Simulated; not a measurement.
# One crystal, many levels of theory: MoSSe/MoSSe (bilayer of trigonal-prismatic sheets)

Wanted: a ladder of band gaps for MoSSe/MoSSe (bilayer of trigonal-prismatic sheets), cheapest first.

Method: density functionals, hybrids and G0W0, plane waves, PAW.

This is a report of a sequence of runs, with most program output left out.

### Step 1. Set-up

The cell holds 6 atoms: 2 Mo, 2 S and 2 Se. Its edges and angles: a = 3.214 Å, b = 3.214 Å, c = 42.100 Å, α = 90.0°, β = 90.0°, γ = 120.0°. Regions: layer 1 (MoSSe), 3 atoms (1 Mo, 1 S and 1 Se); layer 2 (MoSSe), 3 atoms (1 Mo, 1 S and 1 Se). Vacuum lies along c.

The structure was relaxed with PBE-D3(BJ). The runs that relaxed it are not among those shown. The Coulomb interaction is cut off across the vacuum.

### Step 2. PBE on the 9×9×1 mesh

Levels along a band path, at the cheap level, show where the edges lie and whether the meshes to come will hold them.

This step: DFT, PBE, plane waves, PAW; PAW set soft_1.

The input, input.yaml:

```yaml
crystal:
  lattice:
    - [3.2141759517, 0.0, 0.0]
    - [-1.6070879759, 2.7835580264, 0.0]
    - [0.0, 0.0, 42.1]
  atoms:
    - { symbol: Mo, position: [0.3333333333, 0.6666666667, 0.4283084347] }
    - { symbol: S, position: [0.6666666667, 0.3333333333, 0.4647256237] }
    - { symbol: Se, position: [0.6666666667, 0.3333333333, 0.3877092541] }
    - { symbol: Mo, position: [0.6666666667, 0.3333333333, 0.5758482621] }
    - { symbol: S, position: [0.3333333333, 0.6666666667, 0.6122907459] }
    - { symbol: Se, position: [0.3333333333, 0.6666666667, 0.5352628189] }
  periodic: [true, true, false]
kpoints:
  mp_grid: { grid: [9, 9, 1] }
  band_path:
    path:
      - [0, 0, 0]
      - [0.5, 0, 0]
      - [0.3333333333333, 0.3333333333333, 0]
      - [0, 0, 0]
    npoints: 10
hamiltonian:
  xc: pbe
  pseudopotentials: { kind: paw, paw: { folder: soft_1 } }
scf:
  occupations: { method: fermi_dirac, width: 0.02 }
  n_extra_bands: 6
output:
  eigenvalues: true
  write_density: true
  write_potential: true
  elf: true
  volumetric_format: npy
```

Started as:

```sh
> dft run input.yaml --threads 4 --pin off --max-ram 17510MiB --backend cpu --events-out ev --progress --plain --runs-dir out
```

Elapsed: 11 s, on 4 threads of Intel Xeon Platinum 8375C at 2.90GHz (Ice Lake), shared host; peak memory 0.89 GiB.

Numbers from this step:

- filled bands: 36
- gap: 0.8709 eV
- valence top at: Γ
- conduction bottom at: k = (0.167, 0.167, 0.000)
- least direct gap: 1.050 eV
- cell height: 42.1 Å
- thickness between outer atoms: 9.455 Å
- ionisation potential (top face): 5.840 eV
- electron affinity (top face): 4.969 eV

The gap is indirect, with the least direct gap 0.18 eV higher.

### Step 3. PBE+SOC on the 9×9×1 mesh

The many-body steps leave out spin-orbit coupling, so its effect is taken from a two-component run, with twice the bands.

This step: DFT, PBE with spin-orbit coupling, plane waves, PAW; PAW set soft_1.

input.yaml, the sections that differ from step 2:

```yaml
kpoints:
  mp_grid: { grid: [9, 9, 1] }
  band_path:
    path:
      - [0.0, 0.0, 0.0]
      - [0.5, 0.0, 0.0]
      - [0.3333333333, 0.3333333333, 0.0]
      - [0.1666666667, 0.1666666667, 0.0]
    npoints: 1
hamiltonian:
  xc: pbe
  pseudopotentials: { kind: paw_fr, paw: { folder: soft_1 } }
scf:
  occupations: { method: fermi_dirac, width: 0.02 }
  n_extra_bands: 12
magnetization:
  noncollinear: true
  spin_orbit: true
# crystal, output: as in step 2
```

Run time: 51 s. Hardware: 4 threads; peak memory 2.6 GiB.

This step gave:

```
gap                             : 0.8547 eV
valence top at                  : Γ
conduction bottom at            : k = (0.167, 0.167, 0.000)
least direct gap                : 0.9571 eV
cell height                     : 42.1 Å
thickness between outer atoms   : 9.455 Å
ionisation potential (top face) : 5.832 eV
electron affinity (top face)    : 4.977 eV
```

The gap stands −0.02 eV against PBE.

### Step 4. HSE06 on the 6×6×1 mesh

The screened hybrid is the usual rung above semilocal functionals: a quarter of exact exchange, cut off beyond a few ångström.

This step: DFT, HSE06, plane waves, PAW; PAW set soft_1.

input.yaml, as its differences from that of step 3:

```diff
@@ -14,3 +14,3 @@
 kpoints:
-  mp_grid: { grid: [9, 9, 1] }
+  mp_grid: { grid: [6, 6, 1] }
   band_path:
@@ -23,15 +23,8 @@
 hamiltonian:
-  xc: pbe
-  pseudopotentials: { kind: paw_fr, paw: { folder: soft_1 } }
+  xc: hse06
+  pseudopotentials: { kind: paw, paw: { folder: soft_1 } }
 scf:
-  occupations: { method: fermi_dirac, width: 0.02 }
-  n_extra_bands: 12
-magnetization:
-  noncollinear: true
-  spin_orbit: true
+  occupations: { method: fixed }
+  n_extra_bands: 6
 output:
   eigenvalues: true
-  write_density: true
-  write_potential: true
-  elf: true
-  volumetric_format: npy
```

Elapsed: 2.8 min, on 4 threads; peak memory 5.9 GiB; 10 min of CPU time.

Numbers from this step:

```yaml
gap: 1.317 eV
valence_top_at: Γ
conduction_bottom_at: K
least_direct_gap: 1.448 eV
ionisation_potential_top_face: 6.311 eV
electron_affinity_top_face: 4.993 eV
```

The gap stands +0.45 eV against PBE, and the conduction bottom moves to (0.333, 0.333, 0.000).

### Step 5. G0W0@PBE, 6×6×1 mesh, 555 empty bands, screening to 75 eV, PAW set soft_1 files

Now the one-shot GW correction: screening in the RPA, then the self-energy of the levels asked for. This step takes PAW set soft_1 files.

This step: G0W0 on PBE, plane waves, PAW; PAW set soft_1.

input.yaml, as its differences from that of step 4:

```diff
@@ -15,11 +15,4 @@
   mp_grid: { grid: [6, 6, 1] }
-  band_path:
-    path:
-      - [0.0, 0.0, 0.0]
-      - [0.5, 0.0, 0.0]
-      - [0.3333333333, 0.3333333333, 0.0]
-      - [0.1666666667, 0.1666666667, 0.0]
-    npoints: 1
 hamiltonian:
-  xc: hse06
+  xc: pbe
   pseudopotentials: { kind: paw, paw: { folder: soft_1 } }
@@ -27,4 +20,8 @@
   occupations: { method: fixed }
-  n_extra_bands: 6
-output:
-  eigenvalues: true
+  convergence: { dr2_threshold: 1.0e-10 }
+gw:
+  n_empty_bands: 555
+  ecut_chi: 75.0
+  qp_bands: [v2, c2]
+  qp_kpoints: band_edges
+  screening: { model: contour_deformation }
```

Wall time 9 min (4 threads); peak memory 7 GiB.

This step gave:

```
bands summed                                 : 591
plane waves in the screening matrix          : 539
G0W0 gap on the mesh                         : 1.341 eV
k of the valence top                         : 0, 0, 0
k of the conduction bottom                   : 0.1667, 0.1667, 0
starting gap on the mesh                     : 0.8740 eV
least direct G0W0 gap on the computed points : 1.619 eV
```

The gap on the mesh goes from 0.87 eV to 1.34 eV, a correction of +0.47 eV. Between the two edge states, bare exchange in place of the xc potential would open the gap by 4.81 eV, and correlation takes back 4.35 eV.

### Step 6. All levels together

Times are wall times on 4 threads of Intel Xeon Platinum 8375C at 2.90GHz (Ice Lake), shared host, good to a factor of about two. G0W0 rows are gaps on the mesh, lowered by the amount that the mesh misses the start's edges, a rough step that assumes the same correction there, and left as they are where G0W0 moved an edge. Each GW time includes its own self-consistent start, and the row with a band path holds that path's cost.

| level | mesh | empty bands, cutoff | gap (eV) | least direct gap (eV) | time |
| --- | --- | --- | --- | --- | --- |
| PBE | 9×9×1 | - | 0.87 | 1.05 | 11 s |
| PBE+SOC | 9×9×1 | - | 0.85 | 0.96 | 51 s |
| HSE06 | 6×6×1 | - | 1.32 | 1.45 | 2.8 min |
| G0W0@PBE | 6×6×1 | 555, 75 eV | 1.34 | - | 9 min |

### Step 7. Summary of results

| Property | Result |
| --- | --- |
| PBE | 0.87 eV |
| PBE+SOC | 0.85 eV |
| HSE06 | 1.32 eV |
| G0W0@PBE | 1.34 eV (591 bands) |
| how G0W0 is read | gap on the mesh, lowered by the amount that the mesh misses the start's edges, a rough step that assumes the same correction there |
| known limits | not at the basis limit; coarse mesh for a sheet; no spin-orbit coupling |

In words: The lowest rung within 0.25 eV of G0W0@PBE is HSE06 (1.32 eV). Of the functionals, HSE06 lies nearest G0W0@PBE (−0.02 eV), at 0.31 times its time. Spin-orbit coupling changes the PBE gap by −0.02 eV; only rows marked SOC hold it. Bands and cutoff are finite, so the gap is not at the basis limit. The miss can reach some tenths of an eV and take either sign; the mesh is an error of its own. The mesh in the plane is coarse for a sheet; gap and any exciton binding can still move on denser ones.

[Paths, hosts, dates, memory and timing lines, banners, echoed tables and standing remarks are left out of the program output.]

[Logs are printed without paths, hosts, clocks, repeated set-up lines and the standing remarks that a program may print on its own settings, such as how far it seeks lower states.]

[Runs of the session that timed out or met a known fault of the program may be left out.]

[Cells called generated may have been cut or substituted from an entry of the Crystallography Open Database or the Materials Project.]

[Hosts, paths, dates, database ids (printed as entryN), source tags and the programs' standing remarks are cut or masked in the printed files.]
